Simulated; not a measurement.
# Simulated STM of Co monolayer on Ta(110), started ferromagnetic, part 2 of 4

What would an STM show on Co monolayer on Ta(110), started ferromagnetic at several biases?

Plane-wave DFT, PBE, built-in PAW (the session's first sound run).

So far. Step 2 (Relaxing the slab): The work function of the upper face is 4.00 eV.

## 3. Images and spectra

This step: plane-wave DFT, PBE, built-in PAW; Tersoff-Hamann images.

In the Tersoff-Hamann model the current follows the density of the states between the Fermi level and the bias, at the tip's place. That density is a faint tail, so the mesh is dense, empty bands are added and converged tightly, and narrow windows give the spectrum.

File input.yaml:

```yaml
crystal:
  lattice:
    - [4.6810468915, 0.0, 0.0]
    - [0.0, 3.31, 0.0]
    - [0.0, 0.0, 25.9986242596]
  atoms:
    - { symbol: Ta, position: [0.0, 0.0, 0.3269403763] }
    - { symbol: Ta, position: [0.5, 0.5, 0.3269403763] }
    - { symbol: Ta, position: [0.0, 0.5, 0.4169652724] }
    - { symbol: Ta, position: [0.5, 0.0, 0.4169652724] }
    - { symbol: Ta, position: [0.0, 0.0, 0.5065711833] }
    - { symbol: Ta, position: [0.5, 0.5, 0.5065711833] }
    - { symbol: Ta, position: [0.0, 0.5, 0.5978674124] }
    - { symbol: Ta, position: [0.5, 0.0, 0.5978674124] }
    - { symbol: Co, position: [0.0, 0.0, 0.6681000857], spin: 3.0 }
    - { symbol: Co, position: [0.5, 0.5, 0.6681000857], spin: 3.0 }
magnetization:
  spin_polarized: true
kpoints:
  mp_grid: { grid: [14, 18, 1] }
hamiltonian:
  xc: pbe
scf:
  occupations: { method: fermi_dirac, width: 0.05 }
  convergence: { dr2_threshold: 1.0e-09 }
  n_extra_bands: 22
efield:
  axis: 3
  dipole_correction: true
  ramp_position: 0.97
  ramp_width: 0.06
output:
  band_densities:
    - { e_range: [-0.05, 0] }
    - { e_range: [-0.4, 0] }
    - { e_range: [-1.2, 0] }
    - { e_range: [0, 0.05] }
    - { e_range: [0, 0.4] }
    - { e_range: [0, 1.2] }
    - { e_range: [-2.0, -1.8] }
    - { e_range: [-1.8, -1.6] }
    - { e_range: [-1.6, -1.4] }
    - { e_range: [-1.4, -1.2] }
    - { e_range: [-1.2, -1.0] }
    - { e_range: [-1.0, -0.8] }
    - { e_range: [-0.8, -0.6] }
    - { e_range: [-0.6, -0.4] }
    - { e_range: [-0.4, -0.2] }
    - { e_range: [-0.2, 0.0] }
    - { e_range: [0.0, 0.2] }
    - { e_range: [0.2, 0.4] }
    - { e_range: [0.4, 0.6] }
    - { e_range: [0.6, 0.8] }
    - { e_range: [0.8, 1.0] }
    - { e_range: [1.0, 1.2] }
    - { e_range: [1.2, 1.4] }
    - { e_range: [1.4, 1.6] }
    - { e_range: [1.6, 1.8] }
    - { e_range: [1.8, 2.0] }
  band_residual_tolerance: 0.0001
  dos: { projected: true, e_range: [-5, 4] }
  write_potential: true
  write_density: true
  volumetric_format: npy
```

Launch:

```
> dft run input.yaml --threads 4 --pin off --max-ram 12288MiB --backend cpu --events-out ev --progress --plain --runs-dir out
```

Numbers of over 12 decimals in the logs are rounded to 6 here.

Output:

```text
[...]
Crystal: 10 atoms, lattice volume = 402.830 Å³
Basis set: ecut = 420 eV, 7931 PW (Γ)
Bands: 91, of which v1, the nominal top of the filled ones, is band 69 counted from 1 (68 counted from 0)
Symmetry: 8 space group operations
k-points: 80 of 252
[...]
Starting moments: Σ|m| = 6 μB on 2 of 10 sites
[...]
SCF iter   1: F=—  HF=-89710.191620 eV  |F-HF|=—  |Δ(HF+E_count)|=         —  Δρ=3.84e-2 (↑3.84e-2 ↓2.55e-2)  dr2=1.03e2  dr2_m=2.10e0  M=4.023 μB ∫|m|=4.613 μB  β_m=0.91  ethr=3.10e-3  p=0.000 e·Å  D=3.53e-8 V/Å  ΔV_dip=-0.00 eV  dr2_dipole=4.54e0  V_vac-E_F(+/−)=7.51/7.51 eV  ⟨swp⟩=8.5  Hψ=67342  notcnv=0  defer=117
[...]
SCF iter  16: F=-89705.754038 eV  HF=-89705.754038 eV  |F-HF|=1.46e-10  |Δ(HF+E_count)|=  2.91e-10  Δρ=9.61e-8 (↑8.36e-8 ↓9.61e-8)  dr2=9.87e-11  dr2_m=2.40e-11  M=2.802 μB ∫|m|=3.452 μB  ethr=1.00e-12  p=0.069 e·Å  D=3.12e-2 V/Å  ΔV_dip=-0.81 eV  dr2_dipole=7.63e-12  V_vac-E_F(+/−)=3.99/4.80 eV  ⟨swp⟩=15.6  Hψ=70606  notcnv=0
SCF 1 converged in 16 iterations: F = -89705.754038 eV  dr2 = 9.87e-11
[...]
NSCF: frozen V_eff on 2 k-points
efield: sawtooth ramp at fractional position 0.9700 (kept from the solve that this one continues, or follows in the run), width 0.0600; the density the first Hamiltonian is built on has a dipole p = 0.069 e·Å; the dipole correction subtracts the counter field D = 3.12e-2 V/Å, which shifts the + side's vacuum level by -0.81 eV against the − side's; the planar-averaged density in the ramp window peaks in size at 3.9e-6 e/Å³
SCF converged after 16 iterations
Magnetization: 2.8018 μB (70.4009 up, 67.5991 down)
Absolute magnetization: 3.4603 μB (∫|ρ↑−ρ↓|, with the PAW one-centre terms)
[...]
Per-site moments (μB) at R_I (Å): [(-0.0096111, 1.182449), (-0.0096111, 1.182449), (0.017654, 1.178783), (0.017654, 1.178783), (0.00871882, 1.178783), (0.00871882, 1.178783), (0.029977, 1.016553), (0.029977, 1.016553), (1.348923, 1.016553), (1.348923, 1.016553)]
Free energy (F): -89705.754038 eV
[...]
Internal energy: -89705.655503 eV  (E = F + TS)
E sigma→0 (E₀):  -89705.704771 eV
Entropy (-TS):   -0.098535 eV (-9.853 meV/atom)
Fermi energy:    5.267296 eV
Dipole field:    D = 0.031211 V/Å  (p = 0.069482 e·Å, saw-weighted, corrected)
Work function:   Φ+ = 3.9853 eV   Φ− = 4.7967 eV
[...]
--- Band table (eV; the first three rows and the last of 160) ---
  k-point 0 ↑: bands = [... 65 lower, 4.9201, 4.9259, 5.4229, 5.6389, 5.7410, 5.7574, 5.9212, 6.1149, ... 18 higher]
  k-point 1 ↑: bands = [... 65 lower, 4.8927, 4.9128, 5.3440, 5.5797, 5.6236, 5.7348, 5.9388, 6.0467, ... 18 higher]
  k-point 2 ↑: bands = [... 65 lower, 4.8040, 4.8780, 5.1504, 5.2223, 5.5835, 5.6669, 5.8989, 5.9893, ... 18 higher]
  k-point 79 ↓: bands = [... 65 lower, 5.2760, 5.4570, 5.4570, 5.6139, 5.6139, 5.8315, 5.8315, 6.7007, ... 18 higher]
--- Band densities, each state counted as filled ---
  window                                       electrons  max residual (eV)  cut levels
  e_range: [-0.05, 0]                0.214286 + 0.345238             2.1e-6           0
  e_range: [-0.4, 0]                 2.642857 + 2.821429             2.7e-6           0
  e_range: [-1.2, 0]                8.892857 + 10.091270             3.1e-6           0
  e_range: [0, 0.05]                 0.238095 + 0.380952             3.2e-6           0
  e_range: [0, 0.4]                  1.857143 + 3.349206             9.7e-6           0
  e_range: [0, 1.2]                  5.027778 + 6.746032             4.8e-5           0
  e_range: [-2, -1.8]                1.496032 + 1.115079             2.8e-6           0
  e_range: [-1.8, -1.6]              1.555556 + 1.646825             3.1e-6           0
  e_range: [-1.6, -1.4]              1.841270 + 1.690476             3.1e-6           0
  e_range: [-1.4, -1.2]              1.428571 + 1.964286             2.9e-6           0
  e_range: [-1.2, -1]                1.813492 + 1.615079             2.9e-6           0
  e_range: [-1, -0.8]                1.551587 + 1.829365             3.0e-6           0
  e_range: [-0.8, -0.6]              1.392857 + 2.111111             3.1e-6           0
  e_range: [-0.6, -0.4]              1.492063 + 1.714286             2.4e-6           0
  e_range: [-0.4, -0.2]              1.484127 + 1.670635             2.4e-6           0
  e_range: [-0.2, 0]                 1.158730 + 1.150794             2.7e-6           0
  e_range: [0, 0.2]                  0.988095 + 1.523810             7.5e-6           0
  e_range: [0.2, 0.4]                0.869048 + 1.825397             9.7e-6           0
  e_range: [0.4, 0.6]                0.841270 + 1.281746             4.8e-5           0
  e_range: [0.6, 0.8]                0.892857 + 0.714286             4.0e-5           0
  e_range: [0.8, 1]                  0.821429 + 0.734127             4.5e-5           0
  e_range: [1, 1.2]                  0.615079 + 0.666667             3.8e-5           0
  e_range: [1.2, 1.4]                0.404762 + 0.908730             4.9e-5           0
  e_range: [1.4, 1.6]                0.476190 + 0.801587             4.8e-5           0
  e_range: [1.6, 1.8]                0.551587 + 0.626984             4.3e-5           0
  e_range: [1.8, 2]                  0.575397 + 0.611111             3.5e-5           0
```

Wall time 6.1 min (4 threads of Arm Neoverse V1, shared host); peak memory 5.4 GiB; 24 min of CPU time.

Reading the cycles: dr2 is the Hartree energy of the density residual (eV), the measure of convergence; HF is the Harris–Foulkes estimate of the energy, which meets the free energy F at convergence.

This step gave:

```yaml
energy_at_zero_smearing: -89705.7048 eV
total_moment: 2.802 μB
work_function_upper_face: 3.985 eV
work_function_lower_face: 4.797 eV
dipole_along_the_normal: 0.06948 e·Å
decay_constant_at_minus_0p05_v: 1.101 Å⁻¹
decay_constant_at_minus_0p4_v: 1.156 Å⁻¹
decay_constant_at_minus_1p2_v: 1.160 Å⁻¹
decay_constant_at_plus_0p05_v: 1.047 Å⁻¹
decay_constant_at_plus_0p4_v: 1.052 Å⁻¹
decay_constant_at_plus_1p2_v: 0.9735 Å⁻¹
step_between_the_vacuum_levels: -0.8114 eV
```

Tip height over the top atom over a1 and a2. Constant current at the density 4.248e-06 e/Å^3, sample bias +0.05 V, tip polarisation 0.4 along the up spin.

Ten even steps from '_' (3.476 Å) to '@' (3.519 Å):
```
@@@@%%##++--::______::--++##%%@@
@@@@%%##++==::..__..::==++##%%@@
%%%%%%##++==--......--==++##%%%%
######**++==----::----==++**####
********++++====--====++++******
++++++++++++++++++++++++++++++++
--====++++**************++++====
::----==++**##########**++==----
....--==++##%%%%%%%%%%##++==--..
__..::==++##%%@@@@@@%%##++==::..
____::--++##%%@@@@@@%%##++--::__
____..--++##@@@@@@@@@@##++--..__
____::--++##%%@@@@@@%%##++--::__
__..::==++##%%@@@@@@%%##++==::..
....--==++##%%%%%%%%%%##++==--..
::----==++**##########**++==----
--====++++**************++++====
++++++++++++++++++++++++++++++++
********++++====--====++++******
######**++==----::----==++**####
%%%%%%##++==--......--==++##%%%%
@@@@%%##++==::..__..::==++##%%@@
@@@@%%##++--::______::--++##%%@@
@@@@@@##++--..______..--++##@@@@
```
Columns: a1 from 0 to 0.938; rows upwards: a2 from 0 to 0.958.

Tip height over the top atom over a1 and a2. Constant current at the density 5.987e-05 e/Å^3, sample bias +0.4 V.

Ten even steps from '0' (3.467 Å) to '9' (3.534 Å):
```
9986421000124689
9876421000124678
8875432111234578
7765433222334567
6655443333344556
5544444555444445
3334455666554433
2233456777654332
1123457888754321
0012467898764210
0012468999864210
0012468999864210
0012468999864210
0012467898764210
1123457888754321
2233456777654332
3334455666554433
5544444555444445
6655443333344556
7765433222334567
8875432111234578
9876421000124678
9986421000124689
9986421000124689
```
Columns: a1 from 0 to 0.938; rows upwards: a2 from 0 to 0.958.

Tip height over the top atom over a1 and a2. Constant current at the density 5.063e-05 e/Å^3, sample bias +0.4 V, tip polarisation 0.4 along the up spin.

Ten even steps from '0' (3.475 Å) to '9' (3.525 Å):
```
9986431000134689
9986431000134689
8876432111234678
7765433222334567
6655444333444556
5554445555544455
3344455666554443
2233456777654332
1123467888764321
0013468999864310
0013468999864310
0012468999864210
0013468999864310
0013468999864310
1123467888764321
2233456777654332
3344455666554443
5554445555544455
6655444333444556
7765433222334567
8876432111234678
9986431000134689
9986431000134689
9986421000124689
```
Columns: a1 from 0 to 0.938; rows upwards: a2 from 0 to 0.958.

Tip height over the top atom over a1 and a2. Constant current at the density 5.225e-04 e/Å^3, sample bias +1.2 V.

Ten even steps from '0' (3.485 Å) to '9' (3.518 Å):
```
9976320000023679
9975321000123579
8865321111123568
7765332222233567
6654333333333456
5443334454433344
3333345666543333
2223356777653322
1112356888653211
0012357999753210
0002367999763200
0002368999863200
0002367999763200
0012357999753210
1112356888653211
2223356777653322
3333345666543333
5443334454433344
6654333333333456
7765332222233567
8865321111123568
9975321000123579
9976320000023679
9986320000023689
```
Columns: a1 from 0 to 0.938; rows upwards: a2 from 0 to 0.958.

Density over a1 and a2. Constant height 3.5 Å over the top atom, sample bias +0.4 V.

Ten even steps from '_' (5.60 × 1e-5 e/Å³) to '@' (6.44 × 1e-5 e/Å³):
```
@@@@%%**==::..______..::==**%%@@
@@%%##++==::..______..::==++##%%
%%%%##++==::::......::::==++##%%
####**++==--::::::::::--==++**##
**++++====--------------====++++
================================
--------====++++**++++====------
::::::--==++**######**++==--::::
....::::==++##%%%%%%##++==::::..
____..::==++##%%@@%%##++==::..__
____..::==**%%@@@@@@%%**==::..__
____..::==**%%@@@@@@%%**==::..__
____..::==**%%@@@@@@%%**==::..__
____..::==++##%%@@%%##++==::..__
....::::==++##%%%%%%##++==::::..
::::::--==++**######**++==--::::
--------====++++**++++====------
================================
**++++====--------------====++++
####**++==--::::::::::--==++**##
%%%%##++==::::......::::==++##%%
@@%%##++==::..______..::==++##%%
@@@@%%**==::..______..::==**%%@@
@@@@%%**==::..______..::==**%%@@
```
Columns: a1 from 0 to 0.938; rows upwards: a2 from 0 to 0.958.

The local density of states 4 A over the top atom by energy, zero at the Fermi level; values in e/(Å³ eV):

| energy (eV) | mean over the cell | over the first top atom | over the second top atom | over Co (atom 9) | over Ta (atom 7) |
| --- | --- | --- | --- | --- | --- |
| -1.90 | 1.1e-5 | 1.0e-5 | 1.0e-5 | 1.0e-5 | 1.1e-5 |
| -1.70 | 2.0e-5 | 2.0e-5 | 2.0e-5 | 2.0e-5 | 1.9e-5 |
| -1.50 | 2.2e-5 | 2.2e-5 | 2.2e-5 | 2.2e-5 | 2.1e-5 |
| -1.30 | 1.1e-5 | 1.1e-5 | 1.1e-5 | 1.1e-5 | 1.2e-5 |
| -1.10 | 1.1e-5 | 1.1e-5 | 1.1e-5 | 1.1e-5 | 1.2e-5 |
| -0.90 | 2.4e-5 | 2.4e-5 | 2.4e-5 | 2.4e-5 | 2.4e-5 |
| -0.70 | 5.0e-5 | 4.9e-5 | 4.9e-5 | 4.9e-5 | 5.0e-5 |
| -0.50 | 2.5e-5 | 2.4e-5 | 2.4e-5 | 2.4e-5 | 2.5e-5 |
| -0.30 | 2.2e-5 | 2.1e-5 | 2.1e-5 | 2.1e-5 | 2.2e-5 |
| -0.10 | 2.1e-5 | 2.1e-5 | 2.1e-5 | 2.1e-5 | 2.1e-5 |
| -0.03 | 2.1e-5 | 2.2e-5 | 2.2e-5 | 2.2e-5 | 2.1e-5 |
| 0.03 | 3.9e-5 | 4.0e-5 | 4.0e-5 | 4.0e-5 | 3.7e-5 |
| 0.10 | 4.2e-5 | 4.4e-5 | 4.4e-5 | 4.4e-5 | 4.1e-5 |
| 0.30 | 6.3e-5 | 6.6e-5 | 6.6e-5 | 6.6e-5 | 6.0e-5 |
| 0.50 | 1.8e-4 | 1.8e-4 | 1.8e-4 | 1.8e-4 | 1.7e-4 |
| 0.70 | 2.3e-4 | 2.4e-4 | 2.4e-4 | 2.4e-4 | 2.3e-4 |
| 0.90 | 2.0e-4 | 2.1e-4 | 2.1e-4 | 2.1e-4 | 2.0e-4 |
| 1.10 | 2.7e-4 | 2.8e-4 | 2.8e-4 | 2.8e-4 | 2.7e-4 |
| 1.30 | 1.6e-4 | 1.7e-4 | 1.7e-4 | 1.7e-4 | 1.6e-4 |
| 1.50 | 2.6e-4 | 2.6e-4 | 2.6e-4 | 2.6e-4 | 2.6e-4 |
| 1.70 | 6.7e-4 | 6.7e-4 | 6.7e-4 | 6.7e-4 | 6.7e-4 |
| 1.90 | 3.5e-4 | 3.5e-4 | 3.5e-4 | 3.5e-4 | 3.5e-4 |

Spin polarisation of the vacuum states at 4 A against energy, zero at the Fermi level:

| energy (eV) | mean over the cell | over the first top atom | over the second top atom | over Co (atom 9) | over Ta (atom 7) |
| --- | --- | --- | --- | --- | --- |
| -1.90 | 0.708 | 0.702 | 0.702 | 0.702 | 0.704 |
| -1.70 | 0.635 | 0.655 | 0.655 | 0.655 | 0.613 |
| -1.50 | 0.515 | 0.553 | 0.553 | 0.553 | 0.474 |
| -1.30 | -0.630 | -0.597 | -0.597 | -0.597 | -0.674 |
| -1.10 | -0.290 | -0.213 | -0.213 | -0.213 | -0.329 |
| -0.90 | -0.736 | -0.707 | -0.707 | -0.707 | -0.761 |
| -0.70 | -0.794 | -0.778 | -0.778 | -0.778 | -0.804 |
| -0.50 | -0.365 | -0.305 | -0.305 | -0.305 | -0.392 |
| -0.30 | 0.271 | 0.316 | 0.316 | 0.316 | 0.259 |
| -0.10 | 0.0349 | 0.0397 | 0.0397 | 0.0397 | 0.0477 |
| -0.03 | -0.426 | -0.455 | -0.455 | -0.455 | -0.392 |
| 0.03 | -0.593 | -0.606 | -0.606 | -0.606 | -0.575 |
| 0.10 | -0.353 | -0.368 | -0.368 | -0.368 | -0.335 |
| 0.30 | -0.398 | -0.431 | -0.431 | -0.431 | -0.378 |
| 0.50 | 0.446 | 0.450 | 0.450 | 0.450 | 0.441 |
| 0.70 | 0.0496 | 0.0541 | 0.0541 | 0.0541 | 0.0470 |
| 0.90 | -0.525 | -0.529 | -0.529 | -0.529 | -0.518 |
| 1.10 | -0.299 | -0.307 | -0.307 | -0.307 | -0.292 |
| 1.30 | -0.425 | -0.439 | -0.439 | -0.439 | -0.414 |
| 1.50 | 0.249 | 0.244 | 0.244 | 0.244 | 0.253 |
| 1.70 | 0.174 | 0.176 | 0.176 | 0.176 | 0.173 |
| 1.90 | -0.237 | -0.233 | -0.233 | -0.233 | -0.241 |

States from -0.4 to 0 eV. The planar mean of the window's density by height over the top atom:

| height over the top atom (Å) | planar mean of the window's density (e/Å³) |
| --- | --- |
| 1.50 | 0.00243 |
| 1.75 | 0.00142 |
| 2.00 | 8.1e-4 |
| 2.25 | 4.6e-4 |
| 2.50 | 2.6e-4 |
| 2.75 | 1.5e-4 |
| 3.00 | 8.5e-5 |
| 3.25 | 4.8e-5 |
| 3.50 | 2.7e-5 |
| 3.75 | 1.5e-5 |
| 4.00 | 8.6e-6 |
| 4.25 | 4.8e-6 |
| 4.50 | 2.7e-6 |
| 4.75 | 1.5e-6 |
| 5.00 | 8.4e-7 |
| 5.25 | 4.7e-7 |
| 5.50 | 2.6e-7 |
| 5.75 | 1.5e-7 |
| 6.00 | 8.3e-8 |
| 6.25 | 4.7e-8 |
| 6.50 | 2.6e-8 |
| 6.75 | 1.5e-8 |
| 7.00 | 8.7e-9 |

Projected DOS per atom over height of the atomic layer and energy from the Fermi level. Layers: Ta2 Ta2 Ta2 Ta2 Co2 from below.

Ten even steps from '_' (0.13 states/eV) to '@' (3.69 states/eV), each cell a mean:
```
==--::==__
::::::--__
::::::::__
::::::::__
::..______
::____..__
..____....
..____::..
::....::--
--::::..==
++----::==
==----::**
======..##
------::%%
....::--@@
__..__..++
::::::::==
..::..----
......::::
__....::..
____....__
__________
```
Columns: height of the atomic layer (Å) from 8.5 to 17.4 (not evenly spaced); rows upwards: energy from the Fermi level (eV) from -4.97 to 3.92.

Spin density in the ca plane at fractional y = 0.000, with atoms of Ta and Co within 0.2 Å of it.

Values in e/Å³, 7 rows by 16 columns, each cell a mean:
```
0.0 0.0 0.0 0.0 0.0 0.0 0.0 0.0 0.4 0.6 0.0 0.0 0.0 0.0 0.0 0.0
0.0 0.0 0.0 0.0 0.0 0.0 0.0 0.0 0.0 0.0 0.0 0.0 0.0 0.0 0.0 0.0
0.0 0.0 0.0 0.0 0.0 0.0 0.0 0.0 0.0 0.0 0.0 0.0 0.0 0.0 0.0 0.0
0.0 0.0 0.0 0.0 0.0 0.0 0.0 0.0 0.0 0.0 0.0 0.0 0.0 0.0 0.0 0.0
0.0 0.0 0.0 0.0 0.0 0.0 0.0 0.0 0.0 0.0 0.0 0.0 0.0 0.0 0.0 0.0
0.0 0.0 0.0 0.0 0.0 0.0 0.0 0.0 0.0 0.1 0.0 0.0 0.0 0.0 0.0 0.0
0.0 0.0 0.0 0.0 0.0 0.0 0.0 0.0 0.8 1.2 0.0 0.0 0.0 0.0 0.0 0.0
```
Columns run along c (16.0 Å, from fractional 0.33 to 0.94 of the cell), rows up along a (4.7 Å). Atoms in or near the plane, at fractional coordinates: Ta at (0.33, 0.00), Ta at (0.42, 0.50), Ta at (0.51, 0.00), Ta at (0.60, 0.50), Co at (0.67, 0.00).

Band density in the ca plane at fractional y = 0.000, with atoms of Ta and Co within 0.2 Å of it.

Values in units of 1e-2 Å⁻³, 7 rows by 16 columns, each cell a mean:
```
0.5 0.3 0.3 0.3 0.4 0.3 0.2 0.1 1.8 2.6 0.1 0.0 0.0 0.0 0.0 0.0
0.2 0.1 0.3 0.2 0.2 0.2 0.1 0.1 0.1 0.2 0.0 0.0 0.0 0.0 0.0 0.0
0.1 0.2 0.4 0.2 0.2 0.2 0.2 0.3 0.1 0.1 0.0 0.0 0.0 0.0 0.0 0.0
0.1 0.3 0.4 0.4 0.2 0.2 0.2 0.3 0.1 0.1 0.0 0.0 0.0 0.0 0.0 0.0
0.2 0.1 0.3 0.2 0.2 0.2 0.2 0.2 0.1 0.1 0.0 0.0 0.0 0.0 0.0 0.0
0.3 0.2 0.3 0.2 0.2 0.2 0.1 0.1 0.3 0.3 0.0 0.0 0.0 0.0 0.0 0.0
0.5 0.3 0.3 0.4 0.4 0.4 0.2 0.1 3.1 4.9 0.1 0.0 0.0 0.0 0.0 0.0
```
Columns run along c (16.0 Å, from fractional 0.33 to 0.94 of the cell), rows up along a (4.7 Å). Atoms in or near the plane, at fractional coordinates: Ta at (0.33, 0.00), Ta at (0.42, 0.50), Ta at (0.51, 0.00), Ta at (0.60, 0.50), Co at (0.67, 0.00).

(Continued in part 3 of 4.)

[Logs are printed without paths, hosts, clocks, repeated set-up lines and the standing remarks that a program may print on its own settings, such as how far it seeks lower states.]

[Hosts, paths, dates, database ids (printed as entryN), source tags and the programs' standing remarks are cut or masked in the printed files.]
